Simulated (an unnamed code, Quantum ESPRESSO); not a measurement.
# 1T-NiS2, layer by layer, part 6 of 8

Wanted: polarisability and band edges of 1T-NiS2, layer by layer.

Quantum ESPRESSO 7.5; plane-wave DFT, PBE, GBRV ultrasoft pseudopotentials; geometry by the unnamed code with PAW datasets.

So far. Step 13 (Electrostatic potential, 2 layers): The slope in the vacuum is 0.100 eV/Å for an applied 0.10 V/Å, as it should be. Step 14 (Bands along a path, 2 layers: no field): By band count these two levels touch or overlap: there is no gap, and they are no band edges.

## Step 16: Relaxation with the unnamed code, 3 layers

Level of this step: plane-wave DFT, PBE-D3(BJ), unnamed-code PAW (unnamed code).

System of this step: 1T-NiS2, 3 layers, AA stacking. The cell holds 9 atoms: 6 S and 3 Ni. Cell: a = 3.350 Å, b = 3.350 Å, c = 29.712 Å, α = 90.0°, β = 90.0°, γ = 120.0°. It derives from NiS2. Vacuum lies along c.

input.yaml

```yaml
crystal:
  lattice:
    - [3.35, 0.0, 0.0]
    - [-1.675, 2.9011851027, 0.0]
    - [0.0, 0.0, 29.7122382153]
  atoms:
    - { symbol: S, position: [0.6666666667, 0.3333333333, 0.2860774048] }
    - { symbol: Ni, position: [0.0, 0.0, 0.3203631547] }
    - { symbol: S, position: [0.3333333333, 0.6666666667, 0.3546489047] }
    - { symbol: S, position: [0.6666666667, 0.3333333333, 0.4657142501] }
    - { symbol: Ni, position: [0.0, 0.0, 0.5] }
    - { symbol: S, position: [0.3333333333, 0.6666666667, 0.5342857499] }
    - { symbol: S, position: [0.6666666667, 0.3333333333, 0.6453510953] }
    - { symbol: Ni, position: [0.0, 0.0, 0.6796368453] }
    - { symbol: S, position: [0.3333333333, 0.6666666667, 0.7139225952] }
kpoints:
  mp_grid: { grid: [12, 12, 1] }
hamiltonian:
  xc: pbe
  dispersion: d3bj
scf:
  occupations: { method: fermi_dirac, width: 0.05 }
  convergence: { dr2_threshold: 1.0e-08 }
efield:
  axis: 3
  dipole_correction: true
  ramp_position: 0.97
  ramp_width: 0.04
relax:
  f_tol: 0.01
  cell: { fix: [c, alpha, beta] }
output:
  write_potential: true
  write_density: true
  volumetric_format: npy
```

Launch:

```bash
> dft run input.yaml --threads 4 --pin off --max-ram 8192MiB --backend cpu --events-out ev --progress --plain --runs-dir out
```

Numbers of over 12 decimals in the logs are rounded to 6 here.

What it wrote:

```text
[...]
Crystal: 9 atoms, lattice volume = 288.772 Å³
Basis set: ecut = 420 eV, 5727 PW (Γ), exchange–correlation on 48×48×400 points (8 copies of the dense FFT grid, shifted against one another)
Bands: 54, of which v1, the nominal top of the filled ones, is band 45 counted from 1 (44 counted from 0)
Symmetry: 6 space group operations
k-points: 19 of 144 (time reversal used)
[...]
SCF iter   1: F=—  HF=-22935.488132 eV  |F-HF|=—  |Δ(HF+E_count)|=         —  Δρ=4.52e-3  dr2=6.74e-2  ethr=1.77e-3  p=0.000 e·Å  D=3.22e-5 V/Å  ΔV_dip=-0.00 eV  dr2_dipole=2.50e-6  V_vac-E_F(+/−)=5.38/5.39 eV  ⟨swp⟩=10.1  Hψ=5096  notcnv=0
[...]
SCF iter  11: F=-22935.486422 eV  HF=-22935.486422 eV  |F-HF|=6.72e-9  |Δ(HF+E_count)|=   4.65e-9  Δρ=1.50e-6  dr2=6.09e-9  ethr=1.11e-11  p=-0.000 e·Å  D=-1.33e-7 V/Å  ΔV_dip=0.00 eV  dr2_dipole=1.16e-12  V_vac-E_F(+/−)=5.23/5.23 eV  ⟨swp⟩=8.2  Hψ=7618  notcnv=0
SCF 1 converged in 11 iterations: F = -22935.486422 eV  dr2 = 6.09e-9
[...]
relax step   1: F+E_penalty+E_count = -22935.48642203 eV  Δ(F+E_penalty+E_count) = +0.000e0 eV  max|allowed force component| = 1.960e0 eV/Å  Δτ_max = 0.0000 Å  P = +4.815 GPa  Ω = 288.772 Å³  fix = [c, alpha, beta]  reactions: c +5.597 GPa  (11 SCF iters, accepted)
Crystal: 9 atoms, lattice volume = 281.108 Å³
Basis set: ecut = 420 eV, 5607 PW (Γ), exchange–correlation on 48×48×400 points (8 copies of the dense FFT grid, shifted against one another)
[...]
SCF iter  11: F=-22936.276753 eV  HF=-22936.276753 eV  |F-HF|=4.27e-9  |Δ(HF+E_count)|=   5.08e-9  Δρ=7.32e-7  dr2=1.13e-9  ethr=1.11e-11  p=0.000 e·Å  D=5.05e-8 V/Å  ΔV_dip=-0.00 eV  dr2_dipole=9.97e-14  V_vac-E_F(+/−)=5.39/5.39 eV  ⟨swp⟩=8.4  Hψ=6674  notcnv=0
SCF 2 converged in 11 iterations: F = -22936.276753 eV  dr2 = 1.13e-9
relax step   2: F+E_penalty+E_count = -22936.27675330 eV  Δ(F+E_penalty+E_count) = -7.903e-1 eV  max|allowed force component| = 5.614e-1 eV/Å  Δτ_max = 0.1941 Å  P = +1.780 GPa  Ω = 281.108 Å³  energy of the carried Pulay correction = +6.133e-4 eV  fix = [c, alpha, beta]  reactions: c +1.240 GPa  (11 SCF iters, accepted)
Crystal: 9 atoms, lattice volume = 283.217 Å³
[...]
SCF iter   9: F=-22936.410799 eV  HF=-22936.410799 eV  |F-HF|=7.24e-8  |Δ(HF+E_count)|=   1.27e-7  Δρ=1.07e-6  dr2=9.03e-9  ethr=1.11e-11  p=0.000 e·Å  D=8.98e-8 V/Å  ΔV_dip=-0.00 eV  dr2_dipole=3.19e-13  V_vac-E_F(+/−)=5.47/5.47 eV  ⟨swp⟩=8.1  Hψ=8038  notcnv=0
SCF 3 converged in 9 iterations: F = -22936.410799 eV  dr2 = 9.03e-9
relax step   3: F+E_penalty+E_count = -22936.41079887 eV  Δ(F+E_penalty+E_count) = -1.340e-1 eV  max|allowed force component| = 1.327e-1 eV/Å  Δτ_max = 0.1934 Å  P = +0.050 GPa  Ω = 283.217 Å³  energy of the carried Pulay correction = +4.430e-4 eV  fix = [c, alpha, beta]  reactions: c -0.772 GPa  (9 SCF iters, accepted)
[...]
relax step   4: F+E_penalty+E_count = -22936.47920275 eV  Δ(F+E_penalty+E_count) = -6.840e-2 eV  max|allowed force component| = 9.457e-2 eV/Å  Δτ_max = 0.1939 Å  P = -0.407 GPa  Ω = 285.254 Å³  energy of the carried Pulay correction = +2.795e-4 eV  fix = [c, alpha, beta]  reactions: c -1.135 GPa  (11 SCF iters, accepted)
[...]
relax step   5: F+E_penalty+E_count = -22936.53550301 eV  Δ(F+E_penalty+E_count) = -5.630e-2 eV  max|allowed force component| = 1.163e-1 eV/Å  Δτ_max = 0.1969 Å  P = -0.189 GPa  Ω = 287.569 Å³  energy of the carried Pulay correction = +9.525e-5 eV  fix = [c, alpha, beta]  reactions: c -0.519 GPa  (10 SCF iters, accepted)
[...]
relax step   6: F+E_penalty+E_count = -22936.57786934 eV  Δ(F+E_penalty+E_count) = -4.237e-2 eV  max|allowed force component| = 4.366e-2 eV/Å  Δτ_max = 0.1951 Å  P = +0.011 GPa  Ω = 287.384 Å³  energy of the carried Pulay correction = +1.099e-4 eV  fix = [c, alpha, beta]  reactions: c -0.233 GPa  (11 SCF iters, accepted)
[...]
relax step   7: F+E_penalty+E_count = -22936.57904392 eV  Δ(F+E_penalty+E_count) = -1.175e-3 eV  max|allowed force component| = 7.801e-2 eV/Å  Δτ_max = 0.1004 Å  P = +0.058 GPa  Ω = 288.828 Å³  energy of the carried Pulay correction = -4.365e-6 eV  fix = [c, alpha, beta]  reactions: c +0.145 GPa  (10 SCF iters, accepted)
[...]
relax step   8: F+E_penalty+E_count = -22936.58097392 eV  Δ(F+E_penalty+E_count) = -1.930e-3 eV  max|allowed force component| = 3.609e-2 eV/Å  Δτ_max = 0.0451 Å  P = +0.013 GPa  Ω = 288.629 Å³  energy of the carried Pulay correction = +1.130e-5 eV  fix = [c, alpha, beta]  reactions: c +0.003 GPa  (9 SCF iters, accepted)
[...]
relax step   9: F+E_penalty+E_count = -22936.58107078 eV  Δ(F+E_penalty+E_count) = -9.686e-5 eV  max|allowed force component| = 4.738e-3 eV/Å  Δτ_max = 0.0038 Å  P = +0.001 GPa  Ω = 288.691 Å³  energy of the carried Pulay correction = +6.437e-6 eV  fix = [c, alpha, beta]  reactions: c +0.001 GPa  (7 SCF iters, accepted)
[...]
SCF iter   3: F=-22936.581069 eV  HF=-22936.581069 eV  |F-HF|=2.20e-9  |Δ(HF+E_count)|=   4.56e-9  Δρ=1.29e-6  dr2=3.40e-9  ethr=6.91e-12  p=0.000 e·Å  D=1.71e-5 V/Å  ΔV_dip=-0.00 eV  dr2_dipole=6.28e-13  V_vac-E_F(+/−)=5.52/5.52 eV  ⟨swp⟩=7.1  Hψ=7071  notcnv=0
SCF 10 converged in 3 iterations: F = -22936.581069 eV  dr2 = 3.40e-9
relax step  10: F+E_penalty+E_count = -22936.58106916 eV  Δ(F+E_penalty+E_count) = +1.615e-6 eV  max|allowed force component| = 4.740e-3 eV/Å  Δτ_max = 0.0000 Å  P = -0.001 GPa  Ω = 288.691 Å³  fix = [c, alpha, beta]  reactions: c -0.001 GPa  stress off target by 1.44e-3 GPa on what of the cell is left free  SCF on the basis re-selected at this cell (its energy is not comparable with the rows above)  (3 SCF iters)
[...]
SCF converged after 3 iterations
Free energy (F): -22936.581069 eV
[...]
Internal energy: -22936.539741 eV  (E = F + TS)
E sigma→0 (E₀):  -22936.560405 eV
Entropy (-TS):   -0.041329 eV (-4.592 meV/atom)
Fermi energy:    2.008897 eV
Dipole field:    D = 0.000018 V/Å  (p = 0.000029 e·Å, saw-weighted, corrected)
Work function:   Φ+ = 5.5234 eV   Φ− = 5.5239 eV
[...]
--- Forces (eV/Å), atoms counted from 1 ---
  atom   1  S      0.00000000     0.00000000    -0.00385815
  atom   2  Ni    -0.00000000     0.00000000     0.00222090
  atom   3  S     -0.00000000    -0.00000000    -0.00108755
  atom   4  S      0.00000000     0.00000000     0.00276658
  atom   5  Ni     0.00000000    -0.00000000     0.00226894
  atom   6  S     -0.00000000    -0.00000000     0.00015929
  atom   7  S      0.00000000     0.00000000    -0.00129832
  atom   8  Ni     0.00000000    -0.00000000    -0.00474001
  atom   9  S      0.00000000    -0.00000000     0.00356814
  max |Σ_I F_I| component: 1.68e-7 eV/Å
--- Stress (GPa, compression-positive) ---
       -0.001444       0.000000      -0.000000
        0.000000      -0.001444       0.000000
       -0.000000       0.000000      -0.001093
  P = ⅓ Tr σ = -0.0013 GPa (-0.013 kbar)
--- Band table (eV; the first three rows and the last of 19) ---
  k-point 0: bands = [... 41 lower, 1.5975, 1.5975, 1.9793, 3.0039, 3.0605, 3.0605, 3.4529, 3.4529, ... 5 higher]
  k-point 1: bands = [... 41 lower, 1.3506, 1.5495, 2.2273, 2.5385, 2.9767, 3.1053, 3.2528, 3.3534, ... 5 higher]
  k-point 2: bands = [... 41 lower, 1.1151, 1.3493, 1.4697, 2.1004, 2.6367, 2.8240, 2.8553, 3.3220, ... 5 higher]
  k-point 18: bands = [... 41 lower, 0.1963, 0.1963, 0.3898, 0.3902, 1.9364, 1.9368, 2.7266, 2.7269, ... 5 higher]
--- Relaxed structure (9 steps of the walk, 9 accepted, 1 SCFs on fresh bases) ---
[...]
cell:  # Å, volume = 288.6908 Å³
    - [3.349527, 0, 0]
    - [-1.674764, 2.900776, 0]
    - [0, 0, 29.7122382153]
  atoms:
    - { symbol: S, position: [0.666667, 0.333333, 0.309918] }
    - { symbol: Ni, position: [3.3258723026840274e-17, 0, 0.349614] }
    - { symbol: S, position: [0.333333, 0.666667, 0.388066] }
    - { symbol: S, position: [0.666667, 0.333333, 0.460933] }
    - { symbol: Ni, position: [0, 0, 0.499948] }
    - { symbol: S, position: [0.333333, 0.666667, 0.538966] }
    - { symbol: S, position: [0.666667, 0.333333, 0.611983] }
    - { symbol: Ni, position: [-3.3199711776014737e-17, 0, 0.650438] }
    - { symbol: S, position: [0.333333, 0.666667, 0.690133] }
```

Elapsed: 74 s, on 4 threads of AMD EPYC 7R13 (Zen 3), shared host; peak memory 0.84 GiB; 4.8 min of CPU time.

Step by step:

| step | energy less that of the first step (eV) | largest force component (eV/Å) | pressure (GPa) | volume (Å³) |
| --- | --- | --- | --- | --- |
| 1 | 0.0000 | 1.9598 | 4.82 | 288.77 |
| 2 | -0.7903 | 0.5614 | 1.78 | 281.11 |
| 3 | -0.9244 | 0.1327 | 0.05 | 283.22 |
| 4 | -0.9928 | 0.0946 | -0.41 | 285.25 |
| 5 | -1.0491 | 0.1163 | -0.19 | 287.57 |
| 6 | -1.0914 | 0.0437 | 0.01 | 287.38 |
| 7 | -1.0926 | 0.0780 | 0.06 | 288.83 |
| 8 | -1.0946 | 0.0361 | 0.01 | 288.63 |
| 9 | -1.0946 | 0.0047 | 0.00 | 288.69 |
| 10* | -1.0946 | 0.0047 | 0.00 | 288.69 |

Relaxation steps marked * repeat the geometry before them on a plane-wave basis chosen anew for their cell, so energy and pressure can jump there.

Forces are held to the 6 operations that the run works with; a distortion that breaks them can't arise in this run.

| cell as run | before | after | change |
| --- | --- | --- | --- |
| a (Å) | 3.350 | 3.350 | -0.0 % |
| b (Å) | 3.350 | 3.350 | -0.0 % |

The atoms that moved most (Å, along periodic axes as changes of fractional coordinates times the final cell, across vacuum about the mean position):

| atom | dx | dy | dz | length |
| --- | --- | --- | --- | --- |
| S3 | 0.000 | 0.000 | 0.993 | 0.993 |
| S7 | 0.000 | 0.000 | -0.991 | 0.991 |
| Ni2 | 0.000 | 0.000 | 0.869 | 0.869 |
| Ni8 | 0.000 | 0.000 | -0.868 | 0.868 |
| S1 | 0.000 | 0.000 | 0.708 | 0.708 |
| S9 | 0.000 | 0.000 | -0.707 | 0.707 |
| S4 | 0.000 | 0.000 | -0.142 | 0.142 |
| S6 | 0.000 | 0.000 | 0.139 | 0.139 |

Numbers from this step:

```
free energy                     : -22936.5811 eV
energy at zero smearing         : -22936.5604 eV
smearing term TS                : 0.04133 eV
Fermi energy                    : 2.009 eV
work function of the upper face : 5.523 eV
work function of the lower face : 5.524 eV
dipole along the normal         : 2.87e-5 e·Å
```

## Step 17: Self-consistent run, 3 layers: no field

Level of this step: plane-wave DFT, PBE, GBRV ultrasoft pseudopotentials (Quantum ESPRESSO 7.5).

n3.f0.in

```
&control
  prefix = 'n3.f0'
  outdir = './out'
  pseudo_dir = './pseudo'
  calculation = 'scf'
  tprnfor = .true.
  tefield = .true.
  dipfield = .true.
/
&system
  ibrav = 0
  nat = 9
  ntyp = 2
  ecutwfc = 40
  ecutrho = 200
  occupations = 'smearing'
  smearing = 'fd'
  degauss = 0.004
  edir = 3
  emaxpos = 0.97
  eopreg = 0.04
  eamp = 0.0
  nbnd = 49
/
&electrons
  conv_thr = 1e-09
  mixing_beta = 0.4
  electron_maxstep = 120
  mixing_mode = 'plain'
/
ATOMIC_SPECIES
  S   32.0600  s_pbe_v1.4.uspp.F.UPF
  Ni  58.6934  ni_pbe_v1.4.uspp.F.UPF
CELL_PARAMETERS angstrom
  3.34952717704798 0.00000000000000 -0.00000000000000
  -1.67476358852399 2.90077562598993 -0.00000000000000
  -0.00000000000000 -0.00000000000000 29.71223821530000
ATOMIC_POSITIONS crystal
  S   0.666666666667 0.333333333333 0.309918348859
  Ni  0.000000000000 -0.000000000000 0.349613797271
  S   0.333333333333 0.666666666667 0.388066091460
  S   0.666666666667 0.333333333333 0.460933055219
  Ni  -0.000000000000 -0.000000000000 0.499948190745
  S   0.333333333333 0.666666666667 0.538965818559
  S   0.666666666667 0.333333333333 0.611983414213
  Ni  -0.000000000000 0.000000000000 0.650438102406
  S   0.333333333333 0.666666666667 0.690133181267
K_POINTS automatic
  12 12 1 0 0 0
```

Launch:

```bash
> OMP_NUM_THREADS=1 mpirun -n 4 pw.x -nk 4 -in n3.f0.in > n3.f0.out
```

What it wrote:

```text
[banner, memory and clock lines left out]
Program PWSCF v.7.5 starts
[...]
number of electrons       =        90.00
     number of Kohn-Sham states=           49
     kinetic-energy cutoff     =      40.0000  Ry
     charge density cutoff     =     200.0000  Ry
[...]
number of k points=    74  Fermi-Dirac smearing, width (Ry)=  0.0040
[...]
Dense  grid:    93187 G-vectors     FFT dimensions: (  30,  30, 256)
[...]
negative rho (up, down):  1.368E-03 0.000E+00
[...]
Starting wfcs are   63 randomized atomic wfcs
[...]
negative rho (up, down):  3.751E-07 0.000E+00
[...]
estimated scf accuracy    <     136.95919038 Ry
[...]
negative rho (up, down):  6.482E-07 0.000E+00
[...]
estimated scf accuracy    <     152.57834016 Ry
[...]
negative rho (up, down):  6.164E-06 0.000E+00
[...]
estimated scf accuracy    <     236.06349190 Ry
[...]
negative rho (up, down):  5.028E-06 0.000E+00
[...]
estimated scf accuracy    <     178.23391732 Ry
[...]
negative rho (up, down):  6.119E-06 0.000E+00
[...]
estimated scf accuracy    <      42.42495493 Ry
[...]
negative rho (up, down):  1.264E-04 0.000E+00
[...]
estimated scf accuracy    <       2.72850953 Ry
[...]
negative rho (up, down):  7.896E-04 0.000E+00
[...]
estimated scf accuracy    <       1.24158655 Ry
[...]
negative rho (up, down):  7.483E-04 0.000E+00
[...]
estimated scf accuracy    <       1.17686214 Ry
[...]
negative rho (up, down):  3.737E-04 0.000E+00
[...]
estimated scf accuracy    <       1.55329812 Ry
[...]
negative rho (up, down):  1.010E-03 0.000E+00
[...]
estimated scf accuracy    <       1.61490844 Ry
[...]
negative rho (up, down):  7.413E-04 0.000E+00
[...]
estimated scf accuracy    <       0.56458275 Ry
[...]
negative rho (up, down):  8.307E-04 0.000E+00
[...]
estimated scf accuracy    <       0.20064767 Ry
[...]
negative rho (up, down):  8.560E-04 0.000E+00
[...]
estimated scf accuracy    <       0.07310242 Ry
[...]
negative rho (up, down):  9.963E-04 0.000E+00
[...]
estimated scf accuracy    <       0.04713878 Ry
[...]
negative rho (up, down):  1.401E-03 0.000E+00
[...]
estimated scf accuracy    <       0.02499390 Ry
[...]
negative rho (up, down):  1.720E-03 0.000E+00
[...]
estimated scf accuracy    <       0.00624359 Ry
[...]
negative rho (up, down):  1.679E-03 0.000E+00
[...]
estimated scf accuracy    <       0.00056467 Ry
[...]
negative rho (up, down):  1.638E-03 0.000E+00
[...]
estimated scf accuracy    <       0.00019234 Ry
[...]
negative rho (up, down):  1.590E-03 0.000E+00
[...]
estimated scf accuracy    <       0.00003674 Ry
[...]
negative rho (up, down):  1.602E-03 0.000E+00
[...]
estimated scf accuracy    <       0.00001064 Ry
[...]
negative rho (up, down):  1.588E-03 0.000E+00
[...]
estimated scf accuracy    <       0.00000986 Ry
[...]
negative rho (up, down):  1.591E-03 0.000E+00
[...]
estimated scf accuracy    <       0.00000490 Ry
[...]
negative rho (up, down):  1.592E-03 0.000E+00
[...]
estimated scf accuracy    <       0.00000029 Ry
[...]
negative rho (up, down):  1.593E-03 0.000E+00
[...]
estimated scf accuracy    <       0.00000021 Ry
[...]
negative rho (up, down):  1.593E-03 0.000E+00
[...]
estimated scf accuracy    <       0.00000010 Ry
[...]
negative rho (up, down):  1.594E-03 0.000E+00
[...]
estimated scf accuracy    <       0.00000004 Ry
[...]
negative rho (up, down):  1.594E-03 0.000E+00
[...]
Total length         53.9021 bohr
[...]
estimated scf accuracy    <       0.00000014 Ry
[...]
negative rho (up, down):  1.595E-03 0.000E+00
[...]
Computed dipole along edir(3) :
        Dipole                0.0001 Ry au,          0.0003 Debye
        Dipole field          0.0000 Ry au,
        Potential amp.       -0.0001 Ry
        Total length         53.9021 bohr
[...]
the Fermi energy is     1.9753 ev
!    total energy              =   -1174.55829158 Ry
     estimated scf accuracy    <          8.3E-10 Ry
     smearing contrib. (-TS)   =      -0.00347709 Ry
     internal energy E=F+TS    =   -1174.55481449 Ry
[...]
one-electron contribution =   -9598.26418338 Ry
     hartree contribution      =    4812.48758226 Ry
     xc contribution           =    -157.23341257 Ry
     ewald contribution        =    3768.45519920 Ry
     electric field correction =       0.00000000 Ry
     convergence has been achieved in  28 iterations
     negative rho (up, down):  1.595E-03 0.000E+00
[...]
Total force =     0.008810     Total SCF correction =     0.000110
[...]
```

Numbers from this step:

```
free energy                          : -15980.6797 eV
energy at zero smearing              : -15980.6560 eV
Fermi energy                         : 1.975 eV
dipole along the normal              : 6.25e-5 e·Å
valence top, on the run's zero       : 2.969 eV
conduction bottom, on the run's zero : 1.906 eV
```

By band count these two levels touch or overlap: there is no gap, and they are no band edges.

## Step 18: Electrostatic potential, 3 layers

n3.f0.pot.in

```
&inputpp
  prefix = 'n3.f0'
  outdir = './out'
  filplot = 'n3.f0.pot.dat'
  plot_num = 11
/
```

Launch:

```bash
> OMP_NUM_THREADS=1 mpirun -n 4 pp.x -in n3.f0.pot.in > n3.f0.pot.out
```

This step gave:

```
work function of the upper face                                       : 5.526 eV
slope of the potential above                                          : 6.39e-5 eV/Å
upper vacuum line continued to the top atoms, over the Fermi level    : 5.525 eV
work function of the lower face                                       : 5.527 eV
slope of the potential below                                          : -6.34e-5 eV/Å
lower vacuum line continued to the bottom atoms, over the Fermi level : 5.526 eV
```

(Part 6 of 8 ends here.)

[Logs are printed without paths, hosts, clocks, repeated set-up lines and the standing remarks that a program may print on its own settings, such as how far it seeks lower states.]

[Hosts, paths, dates, database ids (printed as entryN), source tags and the programs' standing remarks are cut or masked in the printed files.]

[Maps of the electrostatic potential energy from the unnamed code leave out the sawtooth potential of an applied field or a dipole correction, so their vacuum need not be flat; planar profiles and work functions include it.]
